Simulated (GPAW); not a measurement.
# Ru L₃-edge XANES of Ru (Ruthenium, P6_3/mmc), part 2 of 3

Aim: the dependence of the Ru L₃ near-edge features of Ru (Ruthenium, P6_3/mmc) on volume.

GPAW 26.7.0; X-ray absorption from dipole matrix elements to empty bands, plane-wave PAW PBE.

So far. Step 2 (The field without a hole): The mesh shows no gap, so the system is treated as a metal and the core electron is put at the Fermi level (neutral cell).

### Step 4. Spectrum with XCH, Ru atom 1

The holes are 6.3 Å apart. In GPAW the data set carries the hole's charge, so charge=0 means a charged cell and charge=-1 a neutral one. The excited electron is kept in the cell, where it fills the lowest empty states and screens the hole. After the field has converged, empty bands are computed with the density fixed and the dipole matrix elements are summed.

The absorber has 6 Ru at 2.65 Å and 6 Ru at 2.71 Å (anticuboctahedral, as in hcp, site symmetry -6m2).

Input file xas.py:

```python
import numpy as np
from ase import Atoms
from ase.parallel import parprint, paropen
from gpaw import GPAW, PW, FermiDirac, Mixer, MixerDif, setup_paths
from gpaw.test import gen
setup_paths.insert(0, '.')
gen('Ru', name='fch2p', xcname='PBE', corehole=(2, 1, 1), write_xml=True)
from gpaw.mpi import world
world.barrier()

atoms = Atoms('Ru16',
    cell=[[0, -4.68658308, -4.2819],
     [0, 4.68658308, -4.2819],
     [5.4116, 0, 4.2819]],
    scaled_positions=[[0.66666667, 0.83333333, 0.25],
     [0.16666667, 0.33333333, 0.25],
     [0.91666667, 0.08333333, 0.75],
     [0.54166667, 0.20833333, 0.5],
     [0.29166667, 0.95833333, 0],
     [0.41666667, 0.58333333, 0.75],
     [0.04166667, 0.70833333, 0.5],
     [0.79166667, 0.45833333, 0],
     [0.70833333, 0.04166667, 0],
     [0.20833333, 0.54166667, 0],
     [0.95833333, 0.29166667, 0.5],
     [0.58333333, 0.41666667, 0.25],
     [0.33333333, 0.16666667, 0.75],
     [0.45833333, 0.79166667, 0.5],
     [0.08333333, 0.91666667, 0.25],
     [0.83333333, 0.66666667, 0.75]],
    pbc=True)
atoms.calc = calc = GPAW(legacy_gpaw=True, mode=PW(430), xc='PBE', setups={0: 'fch2p'},
    kpts={'size': (3, 3, 3), 'gamma': True}, occupations=FermiDirac(0.1),
    charge=-1, mixer=Mixer(0.1, 5, 50), maxiter=150,
    convergence={'density': 0.0001}, txt='scf.txt')
energy = atoms.get_potential_energy() + calc.get_reference_energy()
ef = calc.get_fermi_level()
out = dict(energy=energy, fermi=ef, forces=atoms.get_forces().tolist())
parprint(f'all-electron energy {energy:.4f} eV, Fermi level {ef:.4f} eV')
ev = np.array([[calc.get_eigenvalues(k, s) for k in range(len(calc.get_ibz_k_points()))] for s in range(calc.get_number_of_spins())])
out['homo'], out['lumo'], out['counts'] = ev[ev < ef].max(), ev[ev > ef].min(), sorted(set((ev < ef).sum((0, 2)).tolist()))
out['filled'] = (ev[:, 0] < ef).sum(1).tolist()

from ase.units import Ha
from gpaw.xas import dipole_matrix_elements
nb = int(calc.get_number_of_electrons() / 2) + 212
top, nb = nb, nb + 8 + nb // 12
nscf = calc.fixed_density(kpts={'size': (3, 3, 3), 'gamma': True}, nbands=nb,
    convergence={'bands': top, 'eigenstates': 1e-5}, maxiter=60, txt='nscf.txt')
cell = atoms.cell.array
ops = [cell.T @ U.T @ np.linalg.inv(cell.T) for U in nscf.wfs.kd.symmetry.op_scc]
E = np.arange(-6, 34, 0.1)
fwhm = np.interp(E, [4, 25], [2, 3.5])
Y, X, zero, highest = 0, 0, 1e9, 1e9
for spin in range(nscf.get_number_of_spins()):
    wfs = nscf.wfs
    A = dipole_matrix_elements(wfs.setups[0])
    eps = np.zeros((wfs.kd.nibzkpts, nb))
    d = np.zeros((3, A.shape[1], wfs.kd.nibzkpts, nb), complex)
    for kpt in wfs.kpt_u:
        if kpt.s == spin and 0 in kpt.P_ani:
            eps[kpt.k] = kpt.eps_n * Ha
            d[:, :, kpt.k] = (kpt.weight * wfs.nspins / 2) ** 0.5 * np.inner(A, kpt.P_ani[0])
    world.sum(eps)
    world.sum(d)
    T = np.einsum('amkn,bmkn->abkn', d, d.conj()).real
    T = sum(np.einsum('ai,ijkn,bj->abkn', R, T, R) for R in ops) / len(ops)
    empty = eps > ef
    zero, highest = min(zero, eps[empty].min()), min(highest, eps[:, top - 1].min())
    lines = [(eps, T, empty)] if spin == 0 else lines + [(eps, T, empty)]
for eps, T, empty in lines:
    f = np.einsum('aakn->akn', T).reshape(3, -1)
    x = eps.ravel() - zero
    w = np.interp(x, E, fwhm) / 2.35482
    g = np.exp(-0.5 * ((E[:, None] - x) / w) ** 2) / (w * (2 * np.pi) ** 0.5)
    Y = Y + (f * empty.ravel()) @ g.T
    X = X + (f * ~empty.ravel()) @ g.T
out.update(E=E.round(2).tolist(), xas=Y.tolist(), xes=X.tolist(), zero=zero, valid=highest - zero, nk=len(eps), nb=nb)
for i in range(0, len(E), 10):
    parprint(f'{E[i]:7.2f}', *(f'{v:10.3e}' for v in Y[:, i]))
import json
with paropen('out.json', 'w') as f:
    json.dump(out, f)
```

The run is started by

```sh
$ OMP_NUM_THREADS=1 mpirun -n 2 gpaw python xas.py
```

Numbers of over 12 decimals in the logs are rounded to 6 here.

Output:

```text
Input parameters:
  charge: -1
  convergence: {density: 0.0001}
  kpts: {gamma: True,
         size: (3, 3, 3)}
  maxiter: 150
  mixer: {backend: pulay,
          beta: 0.1,
          method: separate,
          nmaxold: 5,
          weight: 50}
  mode: {ecut: 430.0,
         name: pw}
  occupations: {fixmagmom: False,
                name: fermi-dirac,
                width: 0.1}
  setups: {0: fch2p}
  xc: PBE

Initialize ...

[... PAW data sets ...]

Reference energy: -1969042.088146  # eV

Spin-paired calculation

[... convergence settings ...]
Symmetries present (total): 1
  [... symmetry matrices ...]

27 k-points: 3 x 3 x 3 Monkhorst-Pack grid
14 k-points in the irreducible part of the Brillouin zone
       k-points in crystal coordinates                weights
   0:     0.00000000    0.00000000    0.00000000          1/27
   1:     0.00000000    0.00000000    0.33333333          2/27
   2:     0.00000000    0.33333333   -0.33333333          2/27
   3:     0.00000000    0.33333333    0.00000000          2/27
   4:     0.00000000    0.33333333    0.33333333          2/27
   5:     0.33333333   -0.33333333   -0.33333333          2/27
   6:     0.33333333   -0.33333333    0.00000000          2/27
   7:     0.33333333   -0.33333333    0.33333333          2/27
   8:     0.33333333    0.00000000   -0.33333333          2/27
   9:     0.33333333    0.00000000    0.00000000          2/27
          ...
  13:     0.33333333    0.33333333    0.33333333          2/27

Wave functions: Plane wave expansion
  Cutoff energy: 430.000 eV
  Number of coefficients (min, max): 4386, 4411
  Pulay-stress correction: 0.000000 eV/Ang^3 (de/decut=0.000000)
  Using FFTW library
  Wavefunction extrapolation:
    Improved wavefunction reuse through dual PAW basis

Occupation numbers: Fermi-Dirac:
  width: 0.1000  # eV

Eigensolver
   Davidson(niter=2)

Densities:
  Coarse grid: 32*32*35 grid
  Fine grid: 64*64*70 grid
  Total Charge: 0.000000

Density mixing:
  Method: separate
  Backend: pulay
  Linear mixing parameter: 0.1
  old densities: 5
  Width of damping distribution: 1.1
  Damping of long wavelength oscillations: 50

[... Hamiltonian set-up ...]
Number of atoms: 16
Number of atomic orbitals: 208
Number of bands in calculation: 159
Number of valence electrons: 257
Bands to converge: occupied

... initialized

Initializing position-dependent things.

Density initialized from atomic densities
Creating initial wave functions:
  159 bands from LCAO basis set

                   Ru
                  Ru
             Ru     Ru
               Ru
          Ru   RuRu
                 Ru
           RRu     Ru
        Ru    Ru
             Ru
         Ru

Atomic positions and initial magnetic moments

Positions:
   0 Ru     1.352900    0.781097   -5.352375    ( 0.0000,  0.0000,  0.0000)
   1 Ru     1.352900    0.781097   -1.070475    ( 0.0000,  0.0000,  0.0000)
   2 Ru     4.058700   -3.905486   -1.070475    ( 0.0000,  0.0000,  0.0000)
   3 Ru     2.705800   -1.562194   -1.070475    ( 0.0000,  0.0000,  0.0000)
   4 Ru     0.000000    3.124389   -5.352375    ( 0.0000,  0.0000,  0.0000)
   5 Ru     4.058700    0.781097   -1.070475    ( 0.0000,  0.0000,  0.0000)
   6 Ru     2.705800    3.124389   -1.070475    ( 0.0000,  0.0000,  0.0000)
[...]
13 Ru     2.705800    1.562194   -3.211425    ( 0.0000,  0.0000,  0.0000)
  14 Ru     1.352900    3.905486   -3.211425    ( 0.0000,  0.0000,  0.0000)
  15 Ru     4.058700   -0.781097   -3.211425    ( 0.0000,  0.0000,  0.0000)

Unit cell:
           periodic     x           y           z      points  spacing
  1. axis:    yes    0.000000   -4.686583   -4.281900    32     0.1706
  2. axis:    yes    0.000000    4.686583   -4.281900    32     0.1706
  3. axis:    yes    5.411600    0.000000    4.281900    35     0.1546

  Lengths:   6.348128   6.348128   6.900731
  Angles:  114.742162 114.742162  95.167187

Effective grid spacing dv^(1/3) = 0.1823

iter:   1  -182.955605
iter:   2  -169.391247   -1.07  -1.25
iter:   3  -167.269268   -0.78  -1.34
iter:   4  -160.879366   -1.20  -1.63
iter:   5  -159.845930   -2.42  -1.81
iter:   6  -159.835488   -3.14  -1.96
iter:   7  -159.834426c  -2.93  -2.08
iter:   8  -159.745270c  -3.47  -2.71
iter:   9  -159.741975c  -4.38  -3.01
iter:  10  -159.741114c  -5.25  -3.12
iter:  11  -159.740739c  -5.11  -3.25
iter:  12  -159.740502c  -5.35  -3.46
iter:  13  -159.740431c  -6.48  -3.67
iter:  14  -159.740366c  -6.21  -3.74
iter:  15  -159.740349c  -6.91  -3.86
iter:  16  -159.740319c  -6.66  -3.91
iter:  17  -159.740317c  -7.35  -4.29c
iter:  18  -159.740317c  -7.81c -4.63c

Converged after 18 iterations.

Dipole moment: (0.070940, -0.241461, 0.230898) |e|*Ang

Energy contributions relative to reference atoms: (reference = -1969042.088146)

Kinetic:        -10.781605
Potential:      -44.887643
External:        +0.000000
XC:            -100.536336
Entropy (-ST):   -0.414993
Local:           -3.327236
SIC:             +0.000000
--------------------------
Free energy:   -159.947813
Extrapolated:  -159.740317

Showing only first 2 kpts
 Kpt  Band  Eigenvalues  Occupancy
  0   126     13.30973    1.12858
  0   127     13.41782    0.61057
  0   128     14.38350    0.00006
  0   129     14.38890    0.00005

  1   126     13.44372    0.50655
  1   127     13.44826    0.48955
  1   128     13.47164    0.40832
[...]
Fermi level: 13.33559

No gap
No difference between direct/indirect transitions

Forces in eV/Ang:
  0 Ru    0.00000    0.02111   -0.00000
  1 Ru    0.00000    0.00793   -0.00000
  2 Ru    0.25703    0.08951   -0.00000
  3 Ru    0.04558    0.18718    0.00000
  4 Ru   -0.04558    0.18718   -0.00000
  5 Ru   -0.25703    0.08951   -0.00000
  6 Ru    0.08162   -0.14994    0.00000
[...]
13 Ru    0.05715   -0.00557    0.22388
 14 Ru    0.00000   -0.12449   -0.20176
 15 Ru   -0.00000   -0.00551    0.00000
Scalar-relativistic atomic PBE calculation for Ru (Ruthenium, Z=44)
Core hole in 2p state (2p occupation: 5.0)
750 radial gridpoints.
|------------------------------------------------|
|------------------------------------------------|
[... the atom generator's iteration count ...]

Energy contributions:
-------------------------
Kinetic:    +4572.898717
XC:          -128.854038
Potential:  -8867.384721
-------------------------
Total:      -4423.340042

state      eigenvalue         ekin         rmax
-----------------------------------------------
1s^2.0 :  -811.875623  1023.045324        0.022
2s^2.0 :  -119.646486   211.787969        0.122
2p^5.0 :  -108.058001   203.178184        0.098
3s^2.0 :   -21.848617    58.407512        0.357
3p^6.0 :   -17.923497    54.451734        0.349
3d^10.0:   -11.577455    49.536545        0.292
4s^2.0 :    -3.372926    14.197082        0.892
4p^6.0 :    -2.242511    11.795331        0.950
4d^7.0 :    -0.623206     6.784249        1.126
5s^1.0 :    -0.436367     1.794438        2.478
5p^0.0 :    -0.259311     1.067538        3.093
-----------------------------------------------
(units: Bohr and Hartree)

Generating PAW setup
Kinetic energy of the core from tauc = 4521.898751118099
Cutoffs:
rc(s)=2.420
rc(p)=2.430
rc(d)=2.370
rc(vbar)=2.420
rc(comp)=2.330
rc(nct)=2.430

Kinetic energy of the core states: 4424.448383
Charge: 1.0
Core electrons: 27.0
Valence electrons: 16.0
Pseudo-core charge: 0.000035
Shape function alpha=1.842
Pseudo-electron charge 5.660144
state    eigenvalue         norm
--------------------------------
4s(2) :    -3.372926     0.219257
5s(1) :    -0.436367     1.034052
4p(6) :    -2.242511     0.187700
5p(0) :    -0.259311     0.987965
4d(7) :    -0.623206     0.437335
*d    :     0.376794
--------------------------------

Diagonalizing with gridspacing h=0.050

state   all-electron     PAW
-------------------------------
4s:      -3.372926    -3.373457
4p:      -2.242511    -2.242956
4d:      -0.623206    -0.624566
*f:                   -0.024918
-------------------------------
all-electron energy -1969201.8285 eV, Fermi level 13.3356 eV
[...]
31.00  6.077e-06  6.049e-06  5.849e-06
  32.00  5.127e-06  5.092e-06  5.381e-06
  33.00  4.336e-06  4.323e-06  4.761e-06
```

It took 11 min on 2 MPI ranks of Arm Neoverse V2, shared host; peak memory 0.77 GiB.

The Ru L₃ spectrum, Ru atom 1, excited-electron core hole (neutral cell) (energy from the lowest empty level; intensity scaled to a mean of 1 over the first 20 eV; polarised curves are means over the symmetry-equivalent atoms):

```
E (eV)  isotropic  ε ⊥ c  ε ∥ c
  -2.0       0.03   0.04   0.03
  -1.4       0.20   0.21   0.18
  -0.8       0.77   0.79   0.72
  -0.2       1.94   1.97   1.89
   0.4       3.32   3.32   3.31
   1.0       3.91   3.87   3.98
   1.6       3.25   3.21   3.35
   2.2       2.05   2.02   2.11
   2.8       1.15   1.14   1.16
   3.4       0.73   0.73   0.72
   4.0       0.57   0.58   0.56
   4.6       0.53   0.53   0.51
   5.2       0.52   0.52   0.52
   5.8       0.52   0.51   0.52
   6.4       0.49   0.48   0.52
   7.0       0.43   0.41   0.47
   7.6       0.35   0.32   0.39
   8.2       0.29   0.27   0.32
   8.8       0.31   0.30   0.33
   9.4       0.42   0.42   0.42
  10.0       0.60   0.61   0.58
  10.6       0.78   0.80   0.74
  11.2       0.91   0.93   0.87
  11.8       0.95   0.96   0.92
  12.4       0.90   0.91   0.90
  13.0       0.84   0.84   0.85
  13.6       0.81   0.81   0.82
  14.2       0.84   0.85   0.83
  14.8       0.90   0.92   0.88
  15.4       0.96   0.98   0.91
  16.0       0.97   0.99   0.92
  16.6       0.94   0.96   0.91
  17.2       0.89   0.89   0.88
  17.8       0.83   0.82   0.86
  18.4       0.77   0.74   0.82
  19.0       0.70   0.68   0.76
  19.6       0.64   0.61   0.68
  20.2       0.57   0.56   0.60
  20.8       0.53   0.53   0.54
  21.4       0.51   0.52   0.51
  22.0       0.52   0.52   0.51
  22.6       0.53   0.54   0.53
  23.2       0.55   0.55   0.56
  23.8       0.57   0.56   0.59
  24.4       0.59   0.57   0.62
  25.0       0.61   0.59   0.65
  25.6       0.63   0.62   0.67
  26.2       0.66   0.65   0.68
  26.8       0.69   0.69   0.69
  27.4       0.72   0.73   0.70
  28.0       0.75   0.77   0.70
  28.6       0.77   0.80   0.70
  29.2       0.77   0.81   0.70
  29.8       0.77   0.80   0.70
  30.4       0.74   0.76   0.70
  31.0       0.70   0.71   0.68
  31.6       0.64   0.64   0.65
```

Main maxima below 30 eV (height): 1.0 eV (3.91), 11.8 eV (0.95), 15.8 eV (0.97) and 29.2 eV (0.77). At an L edge the dipole rule selects empty d (and weakly s) states on the absorber, and the strong line at the onset measures the empty part of its d band.

The energy difference (zero at 2871 eV) isn't read as a photon energy: for so heavy an absorber the terms left out (core spin–orbit splitting, the hole's spin, the functional's error) amount to tens of eV or more.

### Step 5. Supercell without a hole, the energy reference

The cell changes for the next run, so it gets a reference energy of its own.

The cell differs from the one that the last finished run ended in (a 6.348 → 6.152 Å, b 6.348 → 6.152 Å, c 6.901 → 6.687 Å).

Input file scf.py:

```python
import numpy as np
from ase import Atoms
from ase.parallel import parprint, paropen
from gpaw import GPAW, PW, FermiDirac, Mixer, MixerDif, setup_paths
from gpaw.test import gen
setup_paths.insert(0, '.')
gen('Ru', name='nch2p', xcname='PBE', corehole=(2, 1, 0), write_xml=True)
from gpaw.mpi import world
world.barrier()

atoms = Atoms('Ru16',
    cell=[[0, -4.54154321, -4.14938422],
     [0, 4.54154321, -4.14938422],
     [5.24412239, 0, 4.14938422]],
    scaled_positions=[[0.66666667, 0.83333333, 0.25],
     [0.16666667, 0.33333333, 0.25],
     [0.91666667, 0.08333333, 0.75],
     [0.54166667, 0.20833333, 0.5],
     [0.29166667, 0.95833333, 0],
     [0.41666667, 0.58333333, 0.75],
     [0.04166667, 0.70833333, 0.5],
     [0.79166667, 0.45833333, 0],
     [0.70833333, 0.04166667, 0],
     [0.20833333, 0.54166667, 0],
     [0.95833333, 0.29166667, 0.5],
     [0.58333333, 0.41666667, 0.25],
     [0.33333333, 0.16666667, 0.75],
     [0.45833333, 0.79166667, 0.5],
     [0.08333333, 0.91666667, 0.25],
     [0.83333333, 0.66666667, 0.75]],
    pbc=True)
atoms.calc = calc = GPAW(legacy_gpaw=True, mode=PW(430), xc='PBE', setups={0: 'nch2p'},
    kpts={'size': (3, 3, 3), 'gamma': True}, occupations=FermiDirac(0.1),
    charge=0, mixer=Mixer(0.1, 5, 50), maxiter=150,
    convergence={'density': 0.0001}, txt='scf.txt')
energy = atoms.get_potential_energy() + calc.get_reference_energy()
ef = calc.get_fermi_level()
out = dict(energy=energy, fermi=ef, forces=atoms.get_forces().tolist())
parprint(f'all-electron energy {energy:.4f} eV, Fermi level {ef:.4f} eV')
ev = np.array([[calc.get_eigenvalues(k, s) for k in range(len(calc.get_ibz_k_points()))] for s in range(calc.get_number_of_spins())])
out['homo'], out['lumo'], out['counts'] = ev[ev < ef].max(), ev[ev > ef].min(), sorted(set((ev < ef).sum((0, 2)).tolist()))
out['filled'] = (ev[:, 0] < ef).sum(1).tolist()
import json
with paropen('out.json', 'w') as f:
    json.dump(out, f)
```

The run is started by

```sh
$ OMP_NUM_THREADS=1 mpirun -n 2 gpaw python scf.py
```

Output:

```text
Input parameters:
  convergence: {density: 0.0001}
  kpts: {gamma: True,
         size: (3, 3, 3)}
  maxiter: 150
  mixer: {backend: pulay,
          beta: 0.1,
          method: separate,
          nmaxold: 5,
          weight: 50}
  mode: {ecut: 430.0,
         name: pw}
  occupations: {fixmagmom: False,
                name: fermi-dirac,
                width: 0.1}
  setups: {0: nch2p}
  xc: PBE

Initialize ...

[...]
5s(1) :    -0.155686     1.006473
4p(6) :    -1.706014     0.232052
5p(0) :    -0.033564     0.990690
4d(7) :    -0.191224     0.554463
*d    :     0.808776
--------------------------------

Diagonalizing with gridspacing h=0.050

state   all-electron     PAW
-------------------------------
4s:      -2.804562    -2.805127
4p:      -1.706014    -1.706474
4d:      -0.191224    -0.192488
*f:                    0.067252
-------------------------------
all-electron energy -1972069.9549 eV, Fermi level 15.2308 eV
[key lines of the parts left out:]
Converged after 13 iterations.
Dipole moment: (0.000003, -0.000000, 0.000002) |e|*Ang
Free energy:   -148.145789
Fermi level: 15.23076
```

Wall time 2.8 min (2 MPI ranks); peak memory 0.43 GiB.

Reference energy: -1972069.955 eV with the cores included.

### Step 6. Spectrum with XCH, Ru atom 1

Shorter bonds are expected to push antibonding states and scattering resonances up, and longer ones down; the cell is scaled to test that.

Changed against the first core-hole run: volume scale from 1 to 0.91.

Changes to xas.py since step 4:

```diff
@@ -11,5 +11,5 @@
 atoms = Atoms('Ru16',
-    cell=[[0, -4.68658308, -4.2819],
-     [0, 4.68658308, -4.2819],
-     [5.4116, 0, 4.2819]],
+    cell=[[0, -4.54154321, -4.14938422],
+     [0, 4.54154321, -4.14938422],
+     [5.24412239, 0, 4.14938422]],
     scaled_positions=[[0.66666667, 0.83333333, 0.25],
@@ -45,3 +45,3 @@
 from gpaw.xas import dipole_matrix_elements
-nb = int(calc.get_number_of_electrons() / 2) + 212
+nb = int(calc.get_number_of_electrons() / 2) + 200
 top, nb = nb, nb + 8 + nb // 12
```

The run is started by

```sh
$ OMP_NUM_THREADS=1 mpirun -n 2 gpaw python xas.py
```

Output:

```text
Input parameters:
  charge: -1
  convergence: {density: 0.0001}
  kpts: {gamma: True,
         size: (3, 3, 3)}
  maxiter: 150
  mixer: {backend: pulay,
          beta: 0.1,
          method: separate,
          nmaxold: 5,
          weight: 50}
  mode: {ecut: 430.0,
         name: pw}
  occupations: {fixmagmom: False,
                name: fermi-dirac,
                width: 0.1}
  setups: {0: fch2p}
  xc: PBE

[...]
*d    :     0.376794
--------------------------------

Diagonalizing with gridspacing h=0.050

state   all-electron     PAW
-------------------------------
4s:      -3.372926    -3.373457
4p:      -2.242511    -2.242956
4d:      -0.623206    -0.624566
*f:                   -0.024918
-------------------------------
all-electron energy -1969199.1537 eV, Fermi level 15.1848 eV
[...]
32.00  6.636e-06  6.640e-06  6.036e-06
  33.00  5.861e-06  5.823e-06  5.847e-06
[key lines of the parts left out:]
Converged after 16 iterations.
Dipole moment: (0.069532, -0.225932, 0.218704) |e|*Ang
Free energy:   -157.240977
Fermi level: 15.18483
```

Wall time 10 min (2 MPI ranks); peak memory 0.72 GiB.

```
E (eV)  first run  this run
  -2.0       0.03      0.03
  -1.0       0.51      0.43
   0.0       2.42      2.10
   1.0       3.91      3.73
   2.0       2.45      2.71
   3.0       0.96      1.12
   4.0       0.57      0.59
   5.0       0.52      0.49
   6.0       0.51      0.49
   7.0       0.43      0.48
   8.0       0.30      0.38
   9.0       0.33      0.27
  10.0       0.60      0.32
  11.0       0.88      0.57
  12.0       0.94      0.87
  13.0       0.84      0.98
  14.0       0.83      0.93
  15.0       0.93      0.93
  16.0       0.97      0.98
  17.0       0.91      0.95
  18.0       0.81      0.88
  19.0       0.70      0.81
  20.0       0.59      0.73
  21.0       0.52      0.62
  22.0       0.52      0.53
  23.0       0.55      0.51
  24.0       0.58      0.53
  25.0       0.61      0.56
  26.0       0.65      0.59
  27.0       0.70      0.62
  28.0       0.75      0.66
  29.0       0.77      0.71
  30.0       0.76      0.74
  31.0       0.70      0.76
  32.0       0.61      0.73
```

The scaled spectrum changes by 11 % r.m.s. The highest intensity below 24 eV goes from 1.0 eV (3.91) to 1.2 eV (3.74).

The photon energy of the zero moves by +0.03 eV.

(Continued in part 3 of 3.)

[Banner, clock and machine lines of the logs are left out without a mark of their own.]

[Logs are printed without paths, hosts, clocks, repeated set-up lines and the standing remarks that a program may print on its own settings, such as how far it seeks lower states.]

[Hosts, paths, dates, database ids (printed as entryN), source tags and the programs' standing remarks are cut or masked in the printed files.]

[Lists of maxima count a maximum above −3 eV only where it reaches 4 % of the highest in the window and stands out from its surroundings by 2 % of it (1.5 % where it reaches 55 %); shoulders and weaker maxima are passed over, and of the rest the first, up to two pre-edge ones and the few strongest are named.]
